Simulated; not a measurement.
# How settings change the result for AlP(100) slab, H on both faces (72 atoms)

One fixed geometry of AlP(100) slab, H on both faces (72 atoms) is solved on a ladder of settings. A setting counts as converged where the r.m.s. difference of forces stays under 1 % of the r.m.s. force.

Calculated with an electronic-structure code; Kohn-Sham DFT, PBE, PAW (set soft_2), plane waves.

**1. Set-up**

The cell holds 72 atoms: 18 Al, 18 P and 36 H. Cell: a = 11.589 Å, b = 11.589 Å, c = 15.829 Å, α = 90.0°, β = 90.0°, γ = 90.0°. It derives from AlP (zinc-blende). Zinc-blende AlP (a = 5.463 Å), (100) slab of 4 atomic planes, 3 x 3 surface cells, H on the broken bonds of both faces, 10 Å of vacuum; displaced by a Gaussian of 0.02 Å. Regions: slab, 36 atoms (18 Al and 18 P); hydrogen, 36 atoms (36 H). Vacuum lies along c.

Before any run, some limits are plain. Caps of real hydrogen don't mimic the fractional bonds of a polar compound, so surface states and strained caps may belong to the model. Beside vacuum, support functions can miss their usual error bounds without a warning. Only the Γ point is sampled in the main run, in a cell whose shortest periodic width is 12 Å.

**2. Plane-wave single point**

This run is the reference for what follows, at a cutoff of 420 eV.

Input file input.yaml:

```yaml
crystal:
  lattice:
    - [11.58877, 0.0, 0.0]
    - [0.0, 11.58877, 0.0]
    - [0.0, 0.0, 15.8293]
  atoms:
    - { symbol: Al, position: [0.26542, 0.16781, 0.45244] }
    - { symbol: P, position: [0.26796, 0.33433, 0.3706] }
    - { symbol: Al, position: [0.10083, 0.33669, 0.62662] }
    - { symbol: P, position: [0.10318, 0.16805, 0.54036] }
    - { symbol: Al, position: [0.26675, 0.5018, 0.45224] }
    - { symbol: P, position: [0.26358, 0.66847, 0.36798] }
    - { symbol: Al, position: [0.10008, 0.66671, 0.62743] }
    - { symbol: P, position: [0.09837, 0.50059, 0.53959] }
    - { symbol: Al, position: [0.26592, 0.83328, 0.45234] }
    - { symbol: P, position: [0.26851, 0.0034, 0.36776] }
    - { symbol: Al, position: [0.10175, 0.00063, 0.62886] }
    - { symbol: P, position: [0.10453, 0.83765, 0.54062] }
    - { symbol: Al, position: [0.60035, 0.16857, 0.45365] }
    - { symbol: P, position: [0.59712, 0.33364, 0.36635] }
    - { symbol: Al, position: [0.43488, 0.33348, 0.62422] }
    - { symbol: P, position: [0.43495, 0.16929, 0.54145] }
    - { symbol: Al, position: [0.60081, 0.49892, 0.45362] }
    - { symbol: P, position: [0.59997, 0.66512, 0.36541] }
    - { symbol: Al, position: [0.43506, 0.66554, 0.6276] }
    - { symbol: P, position: [0.43524, 0.50246, 0.54004] }
    - { symbol: Al, position: [0.60012, 0.8337, 0.45403] }
    - { symbol: P, position: [0.60034, 0.00125, 0.36924] }
    - { symbol: Al, position: [0.43437, 0.00022, 0.6286] }
    - { symbol: P, position: [0.43044, 0.8361, 0.5386] }
    - { symbol: Al, position: [0.93402, 0.16842, 0.45267] }
    - { symbol: P, position: [0.9362, 0.33256, 0.36803] }
    - { symbol: Al, position: [0.76697, 0.33537, 0.626] }
    - { symbol: P, position: [0.76689, 0.16357, 0.54117] }
    - { symbol: Al, position: [0.93175, 0.50005, 0.45328] }
    - { symbol: P, position: [0.93004, 0.66915, 0.36752] }
    - { symbol: Al, position: [0.76665, 0.66405, 0.626] }
    - { symbol: P, position: [0.76558, 0.49995, 0.53931] }
    - { symbol: Al, position: [0.93172, 0.83585, 0.45345] }
    - { symbol: P, position: [0.92751, 0.99534, 0.36834] }
    - { symbol: Al, position: [0.76744, 0.00215, 0.62653] }
    - { symbol: P, position: [0.76502, 0.83342, 0.53928] }
    - { symbol: H, position: [0.36649, 0.33244, 0.31772] }
    - { symbol: H, position: [0.16743, 0.333, 0.31645] }
    - { symbol: H, position: [0.98907, 0.33241, 0.68597] }
    - { symbol: H, position: [0.21406, 0.33551, 0.68293] }
    - { symbol: H, position: [0.16768, 0.6681, 0.31542] }
    - { symbol: H, position: [0.36448, 0.66266, 0.31681] }
    - { symbol: H, position: [0.98933, 0.66682, 0.68359] }
    - { symbol: H, position: [0.21146, 0.66259, 0.68262] }
    - { symbol: H, position: [0.16596, 0.99842, 0.31684] }
    - { symbol: H, position: [0.36603, 0.00153, 0.31708] }
    - { symbol: H, position: [0.2149, 0.99821, 0.68477] }
    - { symbol: H, position: [0.98684, 0.00195, 0.68476] }
    - { symbol: H, position: [0.50211, 0.33366, 0.3172] }
    - { symbol: H, position: [0.70211, 0.33387, 0.317] }
    - { symbol: H, position: [0.32115, 0.33043, 0.68394] }
    - { symbol: H, position: [0.54672, 0.33321, 0.68415] }
    - { symbol: H, position: [0.69824, 0.66763, 0.31693] }
    - { symbol: H, position: [0.49962, 0.66774, 0.31866] }
    - { symbol: H, position: [0.54366, 0.66604, 0.68225] }
    - { symbol: H, position: [0.32015, 0.66514, 0.68416] }
    - { symbol: H, position: [0.50142, 0.00247, 0.31502] }
    - { symbol: H, position: [0.69923, 0.99878, 0.31557] }
    - { symbol: H, position: [0.545, 0.99946, 0.68363] }
    - { symbol: H, position: [0.32016, 0.99882, 0.68515] }
    - { symbol: H, position: [0.83121, 0.33737, 0.31709] }
    - { symbol: H, position: [0.03391, 0.33479, 0.31771] }
    - { symbol: H, position: [0.65657, 0.33253, 0.68305] }
    - { symbol: H, position: [0.88014, 0.33149, 0.68165] }
    - { symbol: H, position: [0.83387, 0.66688, 0.31838] }
    - { symbol: H, position: [0.03146, 0.66758, 0.31364] }
    - { symbol: H, position: [0.65813, 0.6651, 0.68403] }
    - { symbol: H, position: [0.87714, 0.66457, 0.684] }
    - { symbol: H, position: [0.03345, 0.0002, 0.3134] }
    - { symbol: H, position: [0.83339, 0.00029, 0.31516] }
    - { symbol: H, position: [0.87986, 0.99874, 0.68447] }
    - { symbol: H, position: [0.65606, 0.00057, 0.68447] }
kpoints:
  mp_grid: { grid: [1, 1, 1] }
hamiltonian:
  xc: pbe
scf:
  occupations: { method: fermi_dirac, width: 0.025 }
output:
  forces: true
  populations: intrinsic
  dos:
    method: { smearing: { sigma: 0.08 } }
    de: 0.1
    projected:
      site_lists:
        Al: [Al]
        H: [H]
        P: [P]
        slab: [0, 1, 2, 3, 4, 5, 6, 7, 8, 9, 10, 11, 12, 13, 14, 15, 16, 17, 18, 19, 20, 21, 22, 23, 24, 25, 26, 27, 28, 29, 30, 31, 32, 33, 34, 35]
        hydrogen: [36, 37, 38, 39, 40, 41, 42, 43, 44, 45, 46, 47, 48, 49, 50, 51, 52, 53, 54, 55, 56, 57, 58, 59, 60, 61, 62, 63, 64, 65, 66, 67, 68, 69, 70, 71]
  eigenvalues: true
  write_density: true
  write_potential: true
  volumetric_format: npy
```

Launch:

```
> dft run input.yaml --threads 4 --pin off --max-ram 8192MiB --backend cpu --events-out ev --progress --plain --runs-dir out
```

Numbers of over 12 decimals in the logs are rounded to 6 here.

Log:

```text
Engine: dft, aarch64-unknown-linux-gnu
Pseudopotentials: kind: paw
Pseudopotential: Al, paw, valence charge 3, recommended cutoff 420 eV (normal), Al.paw
Pseudopotential: P, paw, valence charge 5, recommended cutoff 420 eV (normal), P.paw
Pseudopotential: H, paw, valence charge 1, recommended cutoff 420 eV (normal), H.paw
[... 5 lines on functional and potentials left out ...]
Crystal: 72 atoms, lattice volume = 2125.869 Å³
Basis set: ecut = 420 eV, 41605 PW (Γ), exchange–correlation on 160×160×216 points (8 copies of the dense FFT grid, shifted against one another)
Bands: 162, of which v1, the nominal top of the filled ones, is band 90 counted from 1 (89 counted from 0)
Symmetry: 1 space group operations
Space group: P1 (ITA 1), of the structure as read, at distance tolerance 1.3e-4 Å
k-points: 1
[... 7 lines on functional and potentials left out ...]
Initial density: superposition of atomic densities (neutral atoms: chi_scale 0, normalization atom), corrected by the library's trained network
Initial wavefunctions: pseudopotential atomic-orbital guess
Functional: x = pbe(κ = 0.804, μ = 0.219515), c = pbe(β = 0.066725)
SCF iter   1: F=—  HF=-23843.238678 eV  |F-HF|=—  |Δ(HF+E_count)|=         —  Δρ=6.31e-3  dr2=5.32e0  ethr=1.77e-3  ⟨swp⟩=10.0  Hψ=1058  notcnv=0  defer=21
preconditioner: auto → LDOS  [insulator: Δε(μ)=0.072 eV  Ē_g=9.313 eV  σ=0.025 eV  W_gap=0.61  n_scr=220 (ndim 8)  ℏωp=10.8 eV  f_vac=0.467  D(μ)=29.57/eV (n_scr^D=134)  ε∞_Penn≈2.3  β→1.0]
SCF iter   2: F=—  HF=-23843.485155 eV  |F-HF|=—  |Δ(HF+E_count)|=   2.46e-1  Δρ=8.91e-3  dr2=6.51e0  ethr=1.77e-3  ⟨swp⟩=2.0  Hψ=209  notcnv=0  defer=55
preconditioner: auto → Resta (q_TF=auto, 1.808 Å⁻¹)  ε∞=2.4  [insulator: Δε(μ)=0.358 eV  Ē_g=9.260 eV  σ=0.025 eV  W_gap=1.00  n_scr=220 (ndim 8)  ℏωp=10.8 eV  f_vac=0.474  D(μ)=0.16/eV (n_scr^D=0)  ε∞_Penn≈2.4  vacuum switching on, ρ_ref=6.2e-3 e/Å³  β→0.5]
SCF iter   3: F=—  HF=-23843.611285 eV  |F-HF|=—  |Δ(HF+E_count)|=   1.26e-1  Δρ=9.99e-3  dr2=1.39e1  ethr=1.77e-3  ⟨swp⟩=2.0  Hψ=140  notcnv=0  defer=55
SCF iter   4: F=—  HF=-23843.038947 eV  |F-HF|=—  |Δ(HF+E_count)|=   5.72e-1  Δρ=3.19e-3  dr2=8.81e-1  ethr=1.77e-3  ⟨swp⟩=1.0  Hψ=187  notcnv=0  defer=49
SCF iter   5: F=—  HF=-23843.051058 eV  |F-HF|=—  |Δ(HF+E_count)|=   1.21e-2  Δρ=3.78e-3  dr2=1.21e0  ethr=4.90e-4  ⟨swp⟩=3.0  Hψ=120  notcnv=0  defer=53
SCF iter   6: F=—  HF=-23843.018619 eV  |F-HF|=—  |Δ(HF+E_count)|=   3.24e-2  Δρ=3.15e-3  dr2=8.15e-1  ethr=4.90e-4  ⟨swp⟩=1.0  Hψ=109  notcnv=0  defer=53
SCF iter   7: F=—  HF=-23843.044668 eV  |F-HF|=—  |Δ(HF+E_count)|=   2.60e-2  Δρ=3.17e-3  dr2=8.50e-1  ethr=4.53e-4  ⟨swp⟩=1.0  Hψ=109  notcnv=0  defer=53
SCF iter   8: F=—  HF=-23843.013030 eV  |F-HF|=—  |Δ(HF+E_count)|=   3.16e-2  Δρ=1.39e-3  dr2=1.68e-1  ethr=4.53e-4  ⟨swp⟩=2.0  Hψ=188  notcnv=0  defer=53
SCF iter   9: F=—  HF=-23843.009073 eV  |F-HF|=—  |Δ(HF+E_count)|=   3.96e-3  Δρ=2.33e-4  dr2=3.94e-3  ethr=9.34e-5  ⟨swp⟩=2.0  Hψ=114  notcnv=0  defer=55
SCF iter  10: F=—  HF=-23843.009205 eV  |F-HF|=—  |Δ(HF+E_count)|=   1.33e-4  Δρ=3.41e-4  dr2=1.02e-2  ethr=2.19e-6  ⟨swp⟩=2.0  Hψ=121  notcnv=0  defer=55
SCF iter  11: F=—  HF=-23843.008998 eV  |F-HF|=—  |Δ(HF+E_count)|=   2.07e-4  Δρ=3.85e-5  dr2=1.48e-4  ethr=2.19e-6  ⟨swp⟩=1.0  Hψ=107  notcnv=0  defer=55
SCF iter  12: F=—  HF=-23843.009009 eV  |F-HF|=—  |Δ(HF+E_count)|=   1.10e-5  Δρ=6.96e-5  dr2=4.24e-4  ethr=8.21e-8  ⟨swp⟩=3.0  Hψ=176  notcnv=0  defer=55
SCF iter  13: F=—  HF=-23843.009000 eV  |F-HF|=—  |Δ(HF+E_count)|=   8.95e-6  Δρ=4.00e-5  dr2=1.42e-4  ethr=8.21e-8  ⟨swp⟩=1.0  Hψ=107  notcnv=0  defer=55
SCF iter  14: F=—  HF=-23843.008995 eV  |F-HF|=—  |Δ(HF+E_count)|=   5.22e-6  Δρ=1.93e-5  dr2=3.35e-5  ethr=7.89e-8  ⟨swp⟩=1.0  Hψ=107  notcnv=0  defer=55
SCF iter  15: F=—  HF=-23843.009390 eV  |F-HF|=—  |Δ(HF+E_count)|=   3.95e-4  Δρ=6.45e-6  dr2=3.54e-6  ethr=1.86e-8  ⟨swp⟩=1.0  Hψ=107  notcnv=0  defer=55
SCF iter  16: F=—  HF=-23843.009390 eV  |F-HF|=—  |Δ(HF+E_count)|=   1.61e-7  Δρ=7.29e-6  dr2=4.62e-6  ethr=1.96e-9  ⟨swp⟩=1.0  Hψ=107  notcnv=0  defer=55
SCF iter  17: F=—  HF=-23843.009390 eV  |F-HF|=—  |Δ(HF+E_count)|=   3.79e-8  Δρ=4.50e-6  dr2=1.73e-6  ethr=1.96e-9  ⟨swp⟩=1.0  Hψ=107  notcnv=0  defer=55
SCF iter  18: F=—  HF=-23843.009390 eV  |F-HF|=—  |Δ(HF+E_count)|=   1.99e-8  Δρ=2.30e-6  dr2=4.42e-7  ethr=9.60e-10  ⟨swp⟩=1.0  Hψ=107  notcnv=0  defer=55
SCF iter  19: F=-23843.009390 eV  HF=-23843.009390 eV  |F-HF|=5.37e-8  |Δ(HF+E_count)|=   2.05e-9  Δρ=8.86e-7  dr2=6.13e-8  ethr=5.56e-11  ⟨swp⟩=26.0  Hψ=1791  notcnv=0
SCF 1 converged in 19 iterations: F = -23843.009390 eV  dr2 = 6.13e-8
  greatest PAW one-centre occupation: 0.780 electrons in one spin orbital (limit 2), on the P atom at site 15 (counted from 0), in its partial waves of l = 0
WARN: The output density's exchange-correlation potential varies sharply where the density is thin. Do not read a vacuum level from v_tot or v_xc, or from such a field of the output density. On a cell that repeats whose density bears no net charge and no dipole along the vacuum's axis use v_es (v_loc + v_h of the components); [...]
SCF converged after 19 iterations
Free energy (F): -23843.009390 eV
Harris-Foulkes:  -23843.009390 eV  (|F-HF|=5.37e-8)
Internal energy: -23842.923732 eV  (E = F + TS)
E sigma→0 (E₀):  -23842.966561 eV
Entropy (-TS):   -0.085658 eV (-1.190 meV/atom)
Fermi energy:    0.745917 eV
--- Per-component energies (eV) ---
  E_band       = -1068.074040
  E_kinetic    = 2201.634499
  E_local      = -21348.039944  (includes V_loc(G=0)·N_el)
  E_nonlocal   = 868.439702
  E_hartree    = 9737.735228
  E_xc         = -2149.063153
  E_vxc        = -2033.962022  (∫ρ·V_xc dr)
  E_paw        = -18687.373004  (= ΣΔE_a)
  E_vpaw       = -231.572994  (= ΣTr[D̂ρ^β])
  E_aug_tail   = -0.044040  (compensation charges beyond the density's cutoff)
  E_ewald      = 5533.786980
  E_smearing   = -0.085658  (= −TS)
  E_closure    = -0.000000  (closes the sum)
  Σ components = -23843.009390   (vs F -23843.009390, Δ=0.00e0)
--- Forces (eV/Å), atoms counted from 1 ---
  atom   1  Al     0.40775178    -0.07395375     1.02992168
  atom   2  P     -0.40500610     0.02866161    -0.12587714
  atom   3  Al    -0.20854636    -0.19497292     0.14965648
  atom   4  P     -0.39562987    -0.05081718    -0.78066248
  atom   5  Al    -0.04632267     0.08755587     1.04203874
  atom   6  P      0.70043910    -0.19119452     0.68188025
  atom   7  Al    -0.04561705     0.19005379    -0.28852926
  atom   8  P      0.10541344     0.18116928    -1.02664377
  atom   9  Al     0.15788204     0.46353481     0.58962481
  atom  10  P     -0.78330909    -0.41658519     0.81102743
  atom  11  Al    -0.16509662     0.21259922     0.02315265
  atom  12  P     -0.67152674    -0.42287634    -0.96146633
  atom  13  Al     0.01546510     0.02247099     0.72706895
  atom  14  P      1.70004065     0.02018949     1.48783537
[...]
atom  71  H     -0.37368082    -0.01171520     0.06154538
  atom  72  H      0.32536056     0.02291060     0.13579809
  max |Σ_I F_I| component: 2.09e-5 eV/Å
--- Band table (eV) ---
  k-point 0: bands = ["-13.7851", "-13.4674", "-13.3681", "-13.2245", [... 146 levels ...], "4.7854", "4.8171", "4.8577", "4.8750", "4.8873", "5.0391", "5.0758", "5.1158", "5.1458", "5.1702", "5.1772", "5.2136"]
--- intrinsic populations: 72 sites ---
  site symbol       q [e]
     0     Al      2.7039
     1      P      4.9808
     2     Al      2.5870
[...]
71      H      1.1451
  spilling = -0.000000 (of n_electrons = 180.000000)
```

Wall time 14 s (4 threads of Arm Neoverse V2, shared host); peak memory 1.5 GiB.

The column dr2 measures how far the density is from self-consistency, as an energy; F and HF (Harris–Foulkes) agree once it is small.

The program notes that the exchange-correlation potential is rough where the density is thin.

The run gave:

- free energy: -23843.0094 eV
- free energy per atom: -331.1529 eV/atom
- SCF cycles: 19
- r.m.s. force component: 0.5197 eV/Å
- longest force: 2.259 eV/Å
- Fermi energy: 0.7459 eV
- levels partly filled by over 2 per cent: 3

The r.m.s. force component of 0.52 eV/Å sets the scale for the differences below.

**3. Functional revPBE**

This functional strengthens the gradient correction of exchange, which tends to weaken binding against PBE.

This step: Kohn-Sham DFT, revPBE, PAW (set soft_2), plane waves.

Changes to input.yaml since step 2:

```diff
@@ -10,3 +10,3 @@
 hamiltonian:
-  xc: pbe
+  xc: revpbe
 scf:
@@ -15,3 +15,3 @@
   forces: true
-  populations: intrinsic
+  populations: true
   dos:
@@ -27,4 +27 @@
   eigenvalues: true
-  write_density: true
-  write_potential: true
-  volumetric_format: npy
```

Log:

```text
[...]
Crystal: 72 atoms, lattice volume = 2125.869 Å³
Basis set: ecut = 420 eV, 41605 PW (Γ), exchange–correlation on 160×160×216 points (8 copies of the dense FFT grid, shifted against one another)
Bands: 162, of which v1, the nominal top of the filled ones, is band 90 counted from 1 (89 counted from 0)
Symmetry: 1 space group operations
[...]
k-points: 1
[...]
SCF iter   1: F=—  HF=-23927.002551 eV  |F-HF|=—  |Δ(HF+E_count)|=         —  Δρ=8.01e-3  dr2=7.74e0  ethr=1.77e-3  ⟨swp⟩=10.0  Hψ=1057  notcnv=0  defer=20
[...]
SCF iter  21: F=—  HF=-23926.609275 eV  |F-HF|=—  |Δ(HF+E_count)|=   3.29e-6  Δρ=2.01e-6  dr2=1.22e-7  ethr=5.56e-11  ⟨swp⟩=22.0  Hψ=1497  notcnv=0
SCF iter  22: F=-23926.609276 eV  HF=-23926.609276 eV  |F-HF|=2.44e-8  |Δ(HF+E_count)|=   5.03e-7  Δρ=1.57e-6  dr2=7.79e-8  ethr=5.56e-11  ⟨swp⟩=8.0  Hψ=642  notcnv=0
SCF 1 converged in 22 iterations: F = -23926.609276 eV  dr2 = 7.79e-8
[...]
SCF converged after 22 iterations
Free energy (F): -23926.609276 eV
[...]
Internal energy: -23926.521234 eV  (E = F + TS)
E sigma→0 (E₀):  -23926.565255 eV
Entropy (-TS):   -0.088042 eV (-1.223 meV/atom)
Fermi energy:    0.808434 eV
[...]
Σ components = -23926.609276   (vs F -23926.609276, Δ=0.00e0)
--- Forces (eV/Å), atoms counted from 1 ---
  atom   1  Al     0.41327406    -0.07719217     1.04884919
  atom   2  P     -0.40271835     0.02982338    -0.23023198
  atom   3  Al    -0.20983989    -0.20043464     0.22557950
  atom   4  P     -0.40295212    -0.05235159    -0.78855836
[...]
atom  72  H      0.35185870     0.02259848     0.16016624
  max |Σ_I F_I| component: 1.35e-4 eV/Å
--- Band table (eV) ---
[...]
--- Löwdin populations: 72 sites ---
  site symbol       q [e]
     0     Al      2.6564
     1      P      4.9157
     2     Al      2.5276
[...]
71      H      1.1341
  spilling = 0.013238 (of n_electrons = 180.000000)
```

Wall time 17 s (4 threads); peak memory 1.6 GiB.

Forces differ from the reference by 29 meV/Å r.m.s., 5.6 % of their size.

**4. Accuracy high**

The program's preset is set to high. The cutoff stays at 420 eV, so this doesn't test the plane-wave basis.

This step: Kohn-Sham DFT, PBE, PAW (set soft_2), plane waves.

Changes to input.yaml since step 3:

```diff
@@ -10,3 +10,3 @@
 hamiltonian:
-  xc: revpbe
+  xc: pbe
 scf:
@@ -17,3 +17,3 @@
   dos:
-    method: { smearing: { sigma: 0.08 } }
+    method: { smearing: { sigma: 0.1 } }
     de: 0.1
@@ -27 +27,2 @@
   eigenvalues: true
+accuracy: high
```

Log:

```text
[...]
Crystal: 72 atoms, lattice volume = 2125.869 Å³
Basis set: ecut = 420 eV, 41605 PW (Γ), exchange–correlation on 180×180×240 points (8 copies of the dense FFT grid, shifted against one another)
Bands: 162, of which v1, the nominal top of the filled ones, is band 90 counted from 1 (89 counted from 0)
Symmetry: 1 space group operations
[...]
k-points: 1
[...]
SCF iter   1: F=—  HF=-23843.239090 eV  |F-HF|=—  |Δ(HF+E_count)|=         —  Δρ=6.31e-3  dr2=5.32e0  ethr=1.77e-3  ⟨swp⟩=10.0  Hψ=1058  notcnv=0  defer=21
[...]
SCF iter  17: F=—  HF=-23843.009391 eV  |F-HF|=—  |Δ(HF+E_count)|=   2.09e-7  Δρ=1.21e-5  dr2=1.28e-5  ethr=7.44e-10  ⟨swp⟩=1.0  Hψ=107  notcnv=0  defer=55  recentre
SCF iter  18: F=-23843.009390 eV  HF=-23843.009390 eV  |F-HF|=2.49e-8  |Δ(HF+E_count)|=   2.36e-7  Δρ=6.63e-7  dr2=3.13e-8  ethr=5.56e-11  ⟨swp⟩=22.0  Hψ=1363  notcnv=0
SCF 1 converged in 18 iterations: F = -23843.009390 eV  dr2 = 3.13e-8
[...]
SCF converged after 18 iterations
Free energy (F): -23843.009390 eV
[...]
Internal energy: -23842.923734 eV  (E = F + TS)
E sigma→0 (E₀):  -23842.966562 eV
Entropy (-TS):   -0.085656 eV (-1.190 meV/atom)
Fermi energy:    0.745917 eV
[...]
Σ components = -23843.009390   (vs F -23843.009390, Δ=0.00e0)
--- Forces (eV/Å), atoms counted from 1 ---
  atom   1  Al     0.40774833    -0.07395473     1.02991879
  atom   2  P     -0.40499934     0.02866764    -0.12587606
  atom   3  Al    -0.20855620    -0.19496943     0.14939325
  atom   4  P     -0.39561611    -0.05082951    -0.78065344
[...]
atom  72  H      0.32537022     0.02291061     0.13579392
  max |Σ_I F_I| component: 4.15e-5 eV/Å
--- Band table (eV) ---
[...]
--- Löwdin populations: 72 sites ---
  site symbol       q [e]
     0     Al      2.6681
     1      P      4.9210
     2     Al      2.5485
[...]
71      H      1.1274
  spilling = 0.012898 (of n_electrons = 180.000000)
```

Run time: 14 s. Hardware: 4 threads; peak memory 1.7 GiB; 52 s of CPU time.

Forces differ from the reference by 0.09 meV/Å r.m.s., 0.017 % of their size, well within a tolerance of 1 %.

[end of part 1 of 3]

[Logs are printed without paths, hosts, clocks, repeated set-up lines and the standing remarks that a program may print on its own settings, such as how far it seeks lower states.]

[Hosts, paths, dates, database ids (printed as entryN), source tags and the programs' standing remarks are cut or masked in the printed files.]
